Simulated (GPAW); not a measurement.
# linear Fe chain, spacing 2.597 A: which magnetic order is lowest

Wanted: the moments of linear Fe chain, spacing 2.597 A and the energy of each order that was tried.

Calculated with GPAW 26.7.0; LDA; plane waves with GPAW's PAW setups, scalar-relativistic.

### Step 1. Set-up

The cell holds 1 atom: 1 Fe. Cell: a = 12.000 Å, b = 12.000 Å, c = 2.597 Å, α = 90.0°, β = 90.0°, γ = 90.0°. model lattice. Vacuum lies along a and b. The structure's axis is c.

### Step 2. Order 1, typed as ferro +

The parallel start comes first: it fits the smallest cell, keeps the most symmetry and shows whether parallel moments form.

Contents of order1.py:

```python
import json
import numpy as np
from ase import Atoms
from ase.parallel import paropen, parprint
from gpaw import GPAW

atoms = Atoms(['Fe'],
    cell=[[12.0, 0.0, 0.0],
         [0.0, 12.0, 0.0],
         [0.0, 0.0, 2.597]],
    scaled_positions=[[0.5, 0.5, 0.0]],
    pbc=True,
    magmoms=[2.8])
atoms.calc = GPAW(mode={'name': 'pw', 'ecut': 550},
    xc='LDA',
    kpts={'size': (1, 1, 10), 'gamma': True},
    occupations={'name': 'fermi-dirac', 'width': 0.1},
    convergence={'density': 1e-05, 'energy': 1e-05},
    maxiter=200,
    symmetry={'tolerance': 1e-4},
    txt='order1.txt')
e = atoms.get_potential_energy(force_consistent=True)
res = {'free_energy': e, 'energy_sigma0': atoms.get_potential_energy(), 'fermi_energy': atoms.calc.get_fermi_level()}
res['moments'] = atoms.get_magnetic_moments().tolist()
res['total'] = atoms.get_magnetic_moment()
parprint('site moments (muB):', np.round(res['moments'], 3))
parprint(f"total moment: {res['total']:.3f} muB")
parprint(f'free energy: {e:.6f} eV')
atoms.calc.write('order1.gpw')
with paropen('results.json', 'w') as f:
    json.dump(res, f)
```

Command:

```console
$ OMP_NUM_THREADS=1 python3 order1.py > order1.log
```

Output:

```text
site moments (muB): [3.109]
total moment: 3.400 muB
free energy: -5.745571 eV

--- order1.txt ---
Input parameters:
  mode=PW(ecut=550),
  convergence={'density': 1e-05, 'energy': 1e-05},
  kpts=MonkhorstPack(size=(1, 1, 10), gamma=True),
  maxiter=200,
  occupations=Occupations(name='fermi-dirac', width=0.1),
  symmetry=Symmetry(tolerance=0.0001),
  xc=XC(name='LDA')

Diagonalizing LCAO Hamiltonian
Converting LCAO to pw mode
        .----------------------------.
       /|                            |
      / |                            |
     /  .----------------------------.
    /  /                            /
   /  /                            /
  /  /                            /
 *  /              Fe            /
 | /                            /
 |/                            /
 *----------------------------*

Atoms  # Å, Bohr magnetons
|   | symbol |        x |        y |        z |    initial magnetic moments |
|---|--------|----------|----------|----------|-----------------------------|
| 0 |     Fe | 6.000000 | 6.000000 | 0.000000 | ( 0.0000,  0.0000,  2.8000) |

Unit cell  # Å
| periodic |         x |         y |        z |   lengths |    angles |
|----------|-----------|-----------|----------|-----------|-----------|
|      yes | 12.000000 |  0.000000 | 0.000000 | 12.000000 | 90.000000 |
|      yes |  0.000000 | 12.000000 | 0.000000 | 12.000000 | 90.000000 |
|      yes |  0.000000 |  0.000000 | 2.597000 |  2.597000 | 90.000000 |

Number of symmetries: 16

BZ-sampling:
  Number of BZ points: 10
  Number of IBZ points: 6

  Monkhorst-Pack size: [1, 1, 10]
  Monkhorst-Pack shift: [0.0, 0.0, 0.05]

K-points  # in reciprocal-cell coordinates
|   |                                coordinates |     weight |
|---|--------------------------------------------|------------|
| 0 | (  0.00000000,   0.00000000,   0.00000000) | 0.10000000 |
| 1 | (  0.00000000,   0.00000000,   0.10000000) | 0.20000000 |
| 2 | (  0.00000000,   0.00000000,   0.20000000) | 0.20000000 |
| 3 | (  0.00000000,   0.00000000,   0.30000000) | 0.20000000 |
| 4 | (  0.00000000,   0.00000000,   0.40000000) | 0.20000000 |
| 5 | (  0.00000000,   0.00000000,   0.50000000) | 0.10000000 |

Plane wave coefficients: 11042
Cutoff: 550.0 eV

Spin-components: 2 (collinear spins)
Bands:           9
Projectors:      6
Spin-degeneracy: 1
Datatype:        complex128

Parallelization:
  kpt:    1
  domain: 1
  band:   1

Density:
  Valence electrons: 8.0
  Components: 2
  Grid points: [70 70 15]
  Charge: 0.0  # |e|

Potential:
  Grid points: [70 70 15]

species:
  Fe:
    name:    Iron
    Z:       26.0
    valence: 8
    core:    18
    charge:  0.0  # [|e|]
    compensation charges:
      type: gauss
      rc: 0.33  # [Å]
      lmax: 2
    cutoffs:
      filter: 2.06  # [Å]
      core: 2.67  # [Å]
    projectors
    | kind |    occ | energy [eV] | rcut [Å] |
    |------|--------|-------------|----------|
    |   4s |  2.000 |      -5.481 |    1.164 |
    |   4p |  0.000 |      -1.431 |    1.058 |
    |   3d |  6.000 |      -7.753 |    1.058 |
    |    s |        |      21.730 |    1.164 |
    |    p |        |      25.780 |    1.058 |
    |    d |        |      19.459 |    1.058 |

    Using partial waves for Fe as LCAO basis

Reference energy: -34557.939371  # eV

eigensolver:
  PPCG
  Converge bands: occupied
  niter=2

density mixing:
  MSR1-Mixer
  Pratt-step length: 0.05
  Maximum mixing coefficient: 0.75
  Old densities: 10
  SVD Regularization: 0.005
  Good broyden scale: 1.0
  Trust region scale: 1.0
  Backstep threshold: 4.0
  History deletion threshold: 6.0
  Fourier metric: weight=20.0, sigma=0.015

occupation numbers:
  Fermi-Dirac:
    width: 0.1000  # eV

poisson solver:
  ecut: 4400.0  # eV

xc functional:
  name: None

convergence criteria:
- Maximum integral of absolute [dens]ity change: 1e-05 electrons / valence electron
- Maximum [total energy] change in last 3 cyles: 1e-05 eV / valence electron
- Maximum integral of absolute [eigenst]ate change: 4e-08 eV^2 / valence electron
maximum number of iterations: 200

SCF iterations
|iter     |      energy | eigst |  dens |  magmom |
|---------|-------------|-------|-------|---------|
|iter:   1|       0s |   -6.326651 | +0.12 |       |  +2.8044|
|iter:   2|       1s |   -5.961400 | -0.96 | -0.59 |  +2.8154|
|iter:   3|       2s |   -5.665055 | -0.77 | -0.66 |  +2.9673|
|iter:   4|       4s |   -5.662073 | -1.12 | -0.88 |  +3.1877|
|iter:   5|       5s |   -5.674838 | -2.08 | -1.24 |  +3.2982|
|iter:   6|       6s |   -5.681982 | -2.16 | -1.55 |  +3.4331|
|iter:   7|       7s |   -5.682493 | -3.16 | -2.14 |  +3.4120|
|iter:   8|       9s |   -5.682609 | -3.69 | -2.64 |  +3.4023|
|iter:   9|      10s |   -5.682651 | -4.10 | -3.02 |  +3.3999|
|iter:  10|      11s |   -5.682631c| -4.65 | -3.57 |  +3.4000|
|iter:  11|      12s |   -5.682629c| -4.98 | -3.98 |  +3.4001|
|iter:  12|      13s |   -5.682623c| -5.54 | -4.17 |  +3.4003|
|iter:  13|      14s |   -5.682622c| -5.88 | -4.62 |  +3.4003|
|iter:  14|      16s |   -5.682620c| -6.44 | -4.80 |  +3.4002|
|iter:  15|      17s |   -5.682620c| -6.70 | -5.01c|  +3.4003|
|iter:  16|      18s |   -5.682619c| -7.33 | -5.40c|  +3.4003|
|iter:  17|      18s |   -5.682619c| -7.58c| -5.46c|  +3.4003|

Converged in 17 steps
Energy contributions relative to reference atoms: (reference = -34557.939371)

Energy contributions:
  Kinetic:          12.469468
  Coulomb:         -10.366548
  Zero:             -0.048770
  External:          0.000000
  Xc:               -7.673818
  Entropy:          -0.125903
  Spinorbit:         0.000000
  ----------------------------
  Free energy:      -5.745571
  Extrapolated:     -5.682619

dipole moment: (-0.000060, -0.000060, -6.307376)  # |e|*Ang

Total magnetic moment: (0.000000, 0.000000, 3.400264)

Local magnetic moments
|        x |        y |        z |
|----------|----------|----------|
| 0.000000 | 0.000000 | 3.108814 |  # Fe   0

Fermi level: -3.757
Eigenvalues  # (at kpt = [0.000, 0.000, 0.000])
| band index |      eig [eV] | occ [0-1] |      eig [eV] | occ [0-1] |
|------------|---------------|-----------|---------------|-----------|
|          0 |        -7.755 |     1.000 |        -6.535 |     1.000 |
|          1 |        -6.718 |     1.000 |        -4.040 |     0.944 |
|          2 |        -6.717 |     1.000 |        -3.747 |     0.474 |
|          3 |        -6.060 |     1.000 |        -3.746 |     0.472 |
|          4 |        -5.448 |     1.000 |        -2.592 |     0.000 |
|          5 |        -5.448 |     1.000 |        -2.592 |     0.000 |
|          6 |        -2.221 |     0.000 |        -1.866 |     0.000 |
|          7 |        -2.221 |     0.000 |        -1.866 |     0.000 |
|          8 |         0.125 |     0.000 |         0.188 |     0.000 |

No gap
No difference between direct/indirect transitions
```

Run time: 22 s. Hardware: 1 MPI rank of Intel Xeon Platinum 8488C (Sapphire Rapids), shared host; peak memory 0.32 GiB.

Numbers from this step:

```
magnetization  : 3.400 μB
final state    : ferromagnetic
largest moment : 3.109 μB
```

After 17 cycles the largest moment stands at 3.11 μB.

### Step 3. Order 2, typed as antiferro q=(0,0,1/2) +-

An opposed order shows whether the pairs that it reverses prefer unlike signs.

This order needs a doubled cell of 2 atoms. Its mesh is chosen so that both cells sample the same points.

order2.py is the script of step 2 with these lines changed:

```diff
@@ -6,12 +6,13 @@
 
-atoms = Atoms(['Fe'],
+atoms = Atoms(['Fe', 'Fe'],
     cell=[[12.0, 0.0, 0.0],
          [0.0, 12.0, 0.0],
-         [0.0, 0.0, 2.597]],
-    scaled_positions=[[0.5, 0.5, 0.0]],
+         [0.0, 0.0, 5.194]],
+    scaled_positions=[[0.5, 0.5, 0.0],
+         [0.5, 0.5, 0.5]],
     pbc=True,
-    magmoms=[2.8])
+    magmoms=[2.8, -2.8])
 atoms.calc = GPAW(mode={'name': 'pw', 'ecut': 550},
     xc='LDA',
-    kpts={'size': (1, 1, 10), 'gamma': True},
+    kpts={'size': (1, 1, 5), 'gamma': True},
     occupations={'name': 'fermi-dirac', 'width': 0.1},
@@ -20,3 +21,3 @@
     symmetry={'tolerance': 1e-4},
-    txt='order1.txt')
+    txt='order2.txt')
 e = atoms.get_potential_energy(force_consistent=True)
@@ -28,3 +29,3 @@
 parprint(f'free energy: {e:.6f} eV')
-atoms.calc.write('order1.gpw')
+atoms.calc.write('order2.gpw')
 with paropen('results.json', 'w') as f:
```

Command:

```console
$ OMP_NUM_THREADS=1 python3 order2.py > order2.log
```

Output:

```text
site moments (muB): [ 2.991 -2.991]
total moment: -0.000 muB
free energy: -10.968749 eV

--- order2.txt ---
Input parameters:
  mode=PW(ecut=550),
  convergence={'density': 1e-05, 'energy': 1e-05},
  kpts=MonkhorstPack(size=(1, 1, 5), gamma=True),
  maxiter=200,
  occupations=Occupations(name='fermi-dirac', width=0.1),
  symmetry=Symmetry(tolerance=0.0001),
  xc=XC(name='LDA')

Diagonalizing LCAO Hamiltonian
Converting LCAO to pw mode
        .----------------------------.
       /|                            |
      / |                            |
     /  |                            |
    /   |                            |
   /    |                            |
  /     .----------------------------.
 *     /           Fe               /
 |    /                            /
 |   /                            /
 |  /              Fe            /
 | /                            /
 |/                            /
 *----------------------------*

Atoms  # Å, Bohr magnetons
|   | symbol |        x |        y |        z |    initial magnetic moments |
|---|--------|----------|----------|----------|-----------------------------|
| 0 |     Fe | 6.000000 | 6.000000 | 0.000000 | ( 0.0000,  0.0000,  2.8000) |
| 1 |     Fe | 6.000000 | 6.000000 | 2.597000 | ( 0.0000,  0.0000, -2.8000) |

Unit cell  # Å
| periodic |         x |         y |        z |   lengths |    angles |
|----------|-----------|-----------|----------|-----------|-----------|
|      yes | 12.000000 |  0.000000 | 0.000000 | 12.000000 | 90.000000 |
|      yes |  0.000000 | 12.000000 | 0.000000 | 12.000000 | 90.000000 |
|      yes |  0.000000 |  0.000000 | 5.194000 |  5.194000 | 90.000000 |

Number of symmetries: 16

BZ-sampling:
  Number of BZ points: 5
  Number of IBZ points: 3

  Monkhorst-Pack size: [1, 1, 5]
  Monkhorst-Pack shift: [0, 0, 0]

Plane wave coefficients: 21988
Cutoff: 550.0 eV

Spin-components: 2 (collinear spins)
Bands:           14
Projectors:      12
Spin-degeneracy: 1
Datatype:        complex128

Parallelization:
  kpt:    1
  domain: 1
  band:   1

Density:
  Valence electrons: 16.0
  Components: 2
  Grid points: [70 70 30]
  Charge: 0.0  # |e|

Potential:
  Grid points: [70 70 30]

[... setups left out ...]
Reference energy: -69115.878741  # eV

eigensolver:
  PPCG
  Converge bands: occupied
  niter=2

density mixing:
  MSR1-Mixer
  Pratt-step length: 0.05
  Maximum mixing coefficient: 0.75
  Old densities: 10
  SVD Regularization: 0.005
  Good broyden scale: 1.0
  Trust region scale: 1.0
  Backstep threshold: 4.0
  History deletion threshold: 6.0
  Fourier metric: weight=20.0, sigma=0.015

occupation numbers:
  Fermi-Dirac:
    width: 0.1000  # eV

poisson solver:
  ecut: 4400.0  # eV

xc functional:
  name: None

convergence criteria:
- Maximum integral of absolute [dens]ity change: 1e-05 electrons / valence electron
- Maximum [total energy] change in last 3 cyles: 1e-05 eV / valence electron
- Maximum integral of absolute [eigenst]ate change: 4e-08 eV^2 / valence electron
maximum number of iterations: 200

SCF iterations
|iter     |      energy | eigst |  dens |  magmom |
|---------|-------------|-------|-------|---------|
|iter:   1|       0s |  -12.014384 | +0.09 |       |  +0.0000|
|iter:   2|       2s |  -11.314993 | -1.07 | -0.59 |  +0.0000|
|iter:   3|       4s |  -10.646763 | -0.51 | -0.66 |  -0.0000|
|iter:   4|       6s |  -10.663685 | -1.68 | -1.03 |  +0.0000|
|iter:   5|       8s |  -10.713653 | -2.04 | -1.22 |  -0.0000|
|iter:   6|      10s |  -10.731005 | -2.51 | -1.68 |  +0.0000|
|iter:   7|      12s |  -10.736615 | -3.31 | -2.20 |  -0.0000|
|iter:   8|      15s |  -10.738257 | -3.66 | -2.41 |  +0.0002|
|iter:   9|      17s |  -10.742466 | -3.61 | -2.48 |  -0.0034|
|iter:  10|      19s |  -10.740029 | -3.71 | -1.47 |  -0.0001|
|iter:  11|      21s |  -10.741714 | -4.37 | -2.70 |  -0.0002|
|iter:  12|      24s |  -10.742042 | -4.94 | -3.22 |  -0.0002|
|iter:  13|      26s |  -10.742130 | -5.23 | -3.40 |  -0.0001|
|iter:  14|      28s |  -10.742143c| -5.49 | -3.05 |  -0.0000|
|iter:  15|      30s |  -10.742183c| -5.68 | -3.88 |  +0.0001|
|iter:  16|      33s |  -10.742188c| -5.85 | -3.96 |  +0.0001|
|iter:  17|      35s |  -10.742187c| -6.16 | -3.76 |  +0.0000|
|iter:  18|      37s |  -10.742178c| -6.34 | -3.95 |  +0.0000|
|iter:  19|      39s |  -10.742177c| -6.53 | -3.64 |  -0.0001|
|iter:  20|      42s |  -10.742189c| -6.66 | -3.92 |  -0.0001|
|iter:  21|      44s |  -10.742202c| -6.90 | -4.43 |  -0.0001|
|iter:  22|      46s |  -10.742215c| -7.37 | -3.91 |  -0.0001|
|iter:  23|      47s |  -10.742221c| -7.56c| -4.46 |  -0.0000|
|iter:  24|      49s |  -10.742222c| -7.74c| -5.38c|  -0.0000|

Converged in 24 steps
Energy contributions relative to reference atoms: (reference = -69115.878741)

Energy contributions:
  Kinetic:          26.255578
  Coulomb:         -21.529205
  Zero:             -0.102086
  External:          0.000000
  Xc:              -15.139982
  Entropy:          -0.453054
  Spinorbit:         0.000000
  ----------------------------
  Free energy:     -10.968749
  Extrapolated:    -10.742222

dipole moment: (-0.000120, -0.000120, -12.613274)  # |e|*Ang

Total magnetic moment: (0.000000, 0.000000, -0.000023)

Local magnetic moments
|        x |        y |         z |
|----------|----------|-----------|
| 0.000000 | 0.000000 |  2.991130 |  # Fe   0
| 0.000000 | 0.000000 | -2.991154 |  # Fe   1

Fermi level: -3.601
Eigenvalues  # (at kpt = [0.000, 0.000, 0.000])
| band index |      eig [eV] | occ [0-1] |      eig [eV] | occ [0-1] |
|------------|---------------|-----------|---------------|-----------|
|          0 |        -7.270 |     1.000 |        -7.270 |     1.000 |
|          1 |        -6.423 |     1.000 |        -6.423 |     1.000 |
|          2 |        -6.410 |     1.000 |        -6.410 |     1.000 |
|          3 |        -6.213 |     1.000 |        -6.213 |     1.000 |
|          4 |        -6.213 |     1.000 |        -6.213 |     1.000 |
|          5 |        -5.905 |     1.000 |        -5.905 |     1.000 |
|          6 |        -3.469 |     0.211 |        -3.469 |     0.211 |
|          7 |        -3.459 |     0.195 |        -3.459 |     0.195 |
|          8 |        -3.375 |     0.095 |        -3.375 |     0.095 |
|          9 |        -3.375 |     0.095 |        -3.375 |     0.095 |
|         10 |        -3.305 |     0.050 |        -3.305 |     0.050 |
|         11 |        -2.022 |     0.000 |        -2.022 |     0.000 |
|         12 |        -2.022 |     0.000 |        -2.022 |     0.000 |
|         13 |        -1.289 |     0.000 |        -1.289 |     0.000 |

No gap
No difference between direct/indirect transitions
```

Elapsed: 54 s, on 1 MPI rank; peak memory 0.5 GiB.

Numbers from this step:

```yaml
magnetization: 0 μB
final_state: antiferromagnetic
largest_moment: 2.991 μB
```

It lies 261 meV a seeded atom over the first start, and its largest moment is 2.99 μB against 3.11 μB.

### Step 4. Run 3 (no spin polarisation)

A run without seeds gives the energy of the state without moments.

Contents of nospin.py:

```python
import json
import numpy as np
from ase import Atoms
from ase.parallel import paropen, parprint
from gpaw import GPAW

atoms = Atoms(['Fe'],
    cell=[[12.0, 0.0, 0.0],
         [0.0, 12.0, 0.0],
         [0.0, 0.0, 2.597]],
    scaled_positions=[[0.5, 0.5, 0.0]],
    pbc=True)
atoms.calc = GPAW(mode={'name': 'pw', 'ecut': 550},
    xc='LDA',
    kpts={'size': (1, 1, 10), 'gamma': True},
    occupations={'name': 'fermi-dirac', 'width': 0.1},
    convergence={'density': 1e-05, 'energy': 1e-05},
    maxiter=200,
    symmetry={'tolerance': 1e-4},
    txt='nospin.txt')
e = atoms.get_potential_energy(force_consistent=True)
res = {'free_energy': e, 'energy_sigma0': atoms.get_potential_energy(), 'fermi_energy': atoms.calc.get_fermi_level()}
parprint(f'free energy: {e:.6f} eV')
atoms.calc.write('nospin.gpw')
with paropen('results.json', 'w') as f:
    json.dump(res, f)
```

Command:

```console
$ OMP_NUM_THREADS=1 python3 nospin.py > nospin.log
```

Output:

```text
free energy: -4.242288 eV

--- nospin.txt ---
Input parameters:
  mode=PW(ecut=550),
  convergence={'density': 1e-05, 'energy': 1e-05},
  kpts=MonkhorstPack(size=(1, 1, 10), gamma=True),
  maxiter=200,
  occupations=Occupations(name='fermi-dirac', width=0.1),
  symmetry=Symmetry(tolerance=0.0001),
  xc=XC(name='LDA')

Diagonalizing LCAO Hamiltonian
Converting LCAO to pw mode
        .----------------------------.
[...]
|------------|---------------|-----------|
|          0 |        -7.022 |     2.000 |
|          1 |        -5.098 |     1.998 |
|          2 |        -4.715 |     1.896 |
|          3 |        -4.715 |     1.896 |
|          4 |        -3.924 |     0.013 |
|          5 |        -3.924 |     0.013 |
|          6 |        -1.980 |     0.000 |
|          7 |        -1.980 |     0.000 |
|          8 |         0.157 |     0.000 |

No gap
No difference between direct/indirect transitions


[key lines of the parts left out:]
Free energy:      -4.242288
Converged in 18 steps
dipole moment: (-0.000060, -0.000060, -6.271769)  # |e|*Ang
Fermi level: -4.425
```

Wall time 13 s (1 MPI rank); peak memory 0.24 GiB.

This step gave:

- final state: non-magnetic (no spin polarisation)

It lies 1503 meV a seeded atom over the first start.

(Part 1 of 2 ends here.)

[Logs and program files are shortened in this print: banners, set-up blocks, solver, clock and traceback lines can be left out without a mark of their own.]

[Logs are printed without paths, hosts, clocks, repeated set-up lines and the standing remarks that a program may print on its own settings, such as how far it seeks lower states.]

[Hosts, paths, dates, database ids (printed as entryN), source tags and the programs' standing remarks are cut or masked in the printed files.]

[Where a cell is said to come from a database of computed structures, the database is the Materials Project.]
